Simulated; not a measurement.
# Thickness series of a Hf/GaN/TaC junction, part 7 of 7

Aim: the conductance of Hf/GaN/TaC junctions as the barrier thickens. The lower electrode is Hf hcp(0001), the upper one TaC rock salt(111); the barrier is GaN zinc blende(111) (whole bilayers). In the first transport cell, after relaxation, the nearest pair of electrode and barrier is Hf–N at 2.49 Å, at a slant, at the lower face and C–Ga at 2.46 Å, at a slant, at the upper one. All share a net of side 3.2 Å, which strains the lower electrode by +0.0 %, the upper one by +1.0 % and the barrier by -0.5 %, against typed lattice constants near PBE's. The first steps treat the bulk electrodes alone.

PBE DFT, plane waves, PAW files (the session's first sound run).

So far. Step 12 (Conductance on a fine mesh, atomic planes in the …): G = 3.4e12 S/m² (1/G = 0.298 Ω µm²), 0.62 times the step before of this kind, a change inside the error estimates. The largest error estimate is 82 %, from the leads' potential steps. In the worse lead the potential repeats within 88 meV, which the program flags as too much for a lead, so G carries that doubt. Step 14 (Decay with thickness): From the end points alone, β = ln(8.6e+12 / 3.36e+12) / 15.90 Å = 0.94 / 15.90 Å = 0.06 Å⁻¹.

## (16) A check of the settings, 30 atoms

This step: PBE DFT, plane waves, PAW files; ballistic transmission by layer matching between semi-infinite leads; changed: output.transmission.kmesh = [22, 22], output.transmission.kmesh = [22, 22].

System of this step: Hf/GaN/TaC. The cell holds 30 atoms: 11 Hf, 2 N, 2 Ga, 8 C and 7 Ta. Its edges and angles: a = 3.200 Å, b = 3.200 Å, c = 63.968 Å, α = 90.0°, β = 90.0°, γ = 120.0°. Regions: left electrode, 11 atoms (11 Hf); barrier, 4 atoms (2 N and 2 Ga); right electrode, 15 atoms (8 C and 7 Ta). Vacuum lies along c.

This run repeats an earlier one, its twin (the conductance run, 4 atomic planes between the electrodes), with one setting changed (output.transmission.kmesh; files written aside). It is meant to test whether the mesh across the current is converged. Where the input is shown as a difference, that is against the step before, not the twin.

The input, input.yaml:

```yaml
crystal:
  lattice:
    - [3.2, 0.0, 0.0]
    - [-1.6, 2.7712812921, 0.0]
    - [0.0, 0.0, 63.9682797566]
  atoms:
    - { symbol: Hf, position: [0.0, 0.0, 0.1094292363] }
    - { symbol: Hf, position: [0.33333333, 0.66666667, 0.1491253106] }
    - { symbol: Hf, position: [0.0, 0.0, 0.188821385] }
    - { symbol: Hf, position: [0.33333333, 0.66666667, 0.2285174593] }
    - { symbol: Hf, position: [0.0, 0.0, 0.2682135337] }
    - { symbol: Hf, position: [0.33333333, 0.66666667, 0.307909608] }
    - { symbol: Hf, position: [0.0, 0.0, 0.3476056824] }
    - { symbol: Hf, position: [0.33333333, 0.66666667, 0.3873017567] }
    - { symbol: Hf, position: [0.0, 0.0, 0.426997831] }
    - { symbol: Hf, position: [0.33333333, 0.66666667, 0.4666939054] }
    - { symbol: Hf, position: [0.0, 0.0, 0.5055469108] }
    - { symbol: "N", position: [0.33333333, 0.66666667, 0.531607238] }
    - { symbol: Ga, position: [0.66666667, 0.33333333, 0.5449510394] }
    - { symbol: "N", position: [0.66666667, 0.33333333, 0.5745567186] }
    - { symbol: Ga, position: [0.0, 0.0, 0.587338274] }
    - { symbol: C, position: [0.33333333, 0.66666667, 0.6126204992] }
    - { symbol: Ta, position: [0.66666667, 0.33333333, 0.6300446808] }
    - { symbol: C, position: [0.0, 0.0, 0.6500851487] }
    - { symbol: Ta, position: [0.33333333, 0.66666667, 0.6701256166] }
    - { symbol: C, position: [0.66666667, 0.33333333, 0.6901660845] }
    - { symbol: Ta, position: [0.0, 0.0, 0.7102065524] }
    - { symbol: C, position: [0.33333333, 0.66666667, 0.7302470204] }
    - { symbol: Ta, position: [0.66666667, 0.33333333, 0.7502874883] }
    - { symbol: C, position: [0.0, 0.0, 0.7703279562] }
    - { symbol: Ta, position: [0.33333333, 0.66666667, 0.7903684241] }
    - { symbol: C, position: [0.66666667, 0.33333333, 0.810408892] }
    - { symbol: Ta, position: [0.0, 0.0, 0.83044936] }
    - { symbol: C, position: [0.33333333, 0.66666667, 0.8504898279] }
    - { symbol: Ta, position: [0.66666667, 0.33333333, 0.8705302958] }
    - { symbol: C, position: [0.0, 0.0, 0.8905707637] }
kpoints:
  mp_grid: { grid: [12, 12, 1] }
scf:
  occupations: { method: fermi_dirac, width: 0.1 }
  max_iter: 150
hamiltonian:
  xc: pbe
output:
  transmission:
    kmesh: [22, 22]
    e_range: [-0.26, 0.27]
    de: 0.0375
    leads: [[4, 6], [22, 24]]
```

The run is started by

```
$ dft run input.yaml --threads 4 --pin off --max-ram 12288MiB --backend cpu --events-out ev --progress --plain --runs-dir out
```

Numbers of over 12 decimals in the logs are rounded to 6 here.

Output:

```text
[...]
Crystal: 30 atoms, lattice volume = 567.277 Å³
Basis set: ecut = 420 eV, 11253 PW (Γ)
Bands: 267, of which v1, the nominal top of the filled ones, is band 223 counted from 1 (222 counted from 0)
Symmetry: 6 space group operations
[...]
k-points: 19 of 144 (time reversal used)
[...]
SCF iter   1: F=—  HF=-252807.779410 eV  |F-HF|=—  |Δ(HF+E_count)|=         —  Δρ=1.82e-2  dr2=3.14e2  ethr=1.77e-3  ⟨swp⟩=6.9  Hψ=20461  notcnv=0  defer=41
[...]
SCF iter  11: F=-252806.214968 eV  HF=-252806.214968 eV  |F-HF|=5.98e-8  |Δ(HF+E_count)|=   2.32e-8  Δρ=1.72e-6  dr2=7.29e-8  ethr=2.25e-11  ⟨swp⟩=13.1  Hψ=21694  notcnv=0
SCF 1 converged in 11 iterations: F = -252806.214968 eV  dr2 = 7.29e-8
[...]
transmission: 256 of 2548 steps passed
transmission: 513 of 2548 steps passed
[...]
transmission: 2548 of 2548 steps passed
SCF converged after 11 iterations
Free energy (F): -252806.214968 eV
[...]
Internal energy: -252805.656911 eV  (E = F + TS)
E sigma→0 (E₀):  -252805.935940 eV
Entropy (-TS):   -0.558056 eV (-18.602 meV/atom)
Fermi energy:    14.018694 eV
[...]
--- Band table (eV; the first three rows and the last of 19) ---
  k-point 0: bands = [... 219 lower, 14.2643, 14.2643, 14.3544, 14.4213, 14.5160, 14.5688, 14.7175, 14.8318, ... 40 higher]
  k-point 1: bands = [... 219 lower, 14.3557, 14.3599, 14.4365, 14.5860, 14.6506, 14.6805, 14.7139, 14.7326, ... 40 higher]
  k-point 2: bands = [... 219 lower, 14.0424, 14.0893, 14.1086, 14.2314, 14.3240, 14.3443, 14.4528, 14.4816, ... 40 higher]
  k-point 18: bands = [... 219 lower, 13.3908, 13.8461, 13.8750, 13.9068, 14.0128, 14.0168, 14.1719, 14.1879, ... 40 higher]
--- Transmission ---
  basis      : 85 plane waves across, 49 finite elements along
  points     : 52, standing for a mesh of 22 x 22
[...]
filled         : 28.2 meV under the level at which it is neutral
    channels       : 6.239669e-1 a spin
[...]
slowest decay  : 0.0595 /Å at (0.4091, 0.1364)
[...]
filled         : 16.8 meV under the level at which it is neutral
    channels       : 1.314050e0 a spin
[...]
slowest decay  : 0.1824 /Å at (0.3182, 0.3182)
  junction   : crystal 0 to crystal 1, 20.27 to 47.88 Å
    transmission   : 1.038366e-2 a spin
[...]
resistance     : 1.0885e-1 Ω µm² beyond half of each lead's own
```

Elapsed: 4.5 min, on 4 threads of Arm Neoverse V1, shared host; peak memory 4.3 GiB.

Residual by cycle:

cycle, log10 residual and a bar from the least value:
```
        1        2.5 ##############################
        2        2.1 #############################
        3        1.0 #########################
        4        0.0 ######################
        5       -1.4 ##################
        6       -2.3 ###############
        7       -3.2 ############
        8       -4.0 ##########
        9       -5.0 #######
       10       -6.7 #
       11       -7.1
```

The run finished with changed settings (output.transmission.kmesh = [22, 22] and output.transmission.kmesh = [22, 22]); it serves as a test.

The conductance is 9.1e12 S/m² against 8.6e12 S/m² in the twin: a change of +5 %.

Side by side:

```tsv
quantity	this run	sound run	difference
transmission at the Fermi level (a spin, zone mean)	0.010384	0.010203	1.8e-4
channels of the lower lead	0.62397	0.67333	-0.0494
channels of the upper lead	1.3140	1.28	0.0340
ballistic conductance of the lower lead (S/m²)	5.579e14	5.817e14	-2.4e13
ballistic conductance of the upper lead (S/m²)	1.142e15	1.116e15	2.6e13
junction conductance (S/m²)	9.076e12	8.605e12	4.7e11
resistance-area product beyond the leads (Ω um²)	0.10885	0.11491	-0.00606
```

The two runs differ clearly in the channels of the lower lead: 0.624 against 0.673.

## (17) What came out

```json
{"1/G at 6.85 Å gap": "0.116 Ω um²", "1/G at 22.8 Å gap": "0.298 Ω um²", "decay constant β": "0.03 Å⁻¹"}
```

What this shows: A fit of ln G against d gives β = 0.03 Å⁻¹, and step by step the slopes are 0.21, -0.00, -0.07, -0.03, 0.07 and 0.18 Å⁻¹. G changes little with thickness, so the layer is hardly a tunnel barrier here. At the Fermi level the layers of the barrier in the wide-window run (6 planes) hold from 0.0074 to 0.040 states an eV and atom. The program's largest error estimate on these conductances is 82 %, from the leads' potential steps, in the run that gave 3.4e12 S/m². In 7 of these 7 runs a lead's potential steps by more than 25 meV, which the program flags as too much. No spin-orbit coupling, phonons, disorder or image charges enter; the interfaces are ordered, one cell wide and lattice-matched by strain. Semilocal gaps are too small, which can bring a band edge of the barrier nearer to the Fermi level than it is.

[Logs are printed without paths, hosts, clocks, repeated set-up lines and the standing remarks that a program may print on its own settings, such as how far it seeks lower states.]

[Hosts, paths, dates, database ids (printed as entryN), source tags and the programs' standing remarks are cut or masked in the printed files.]
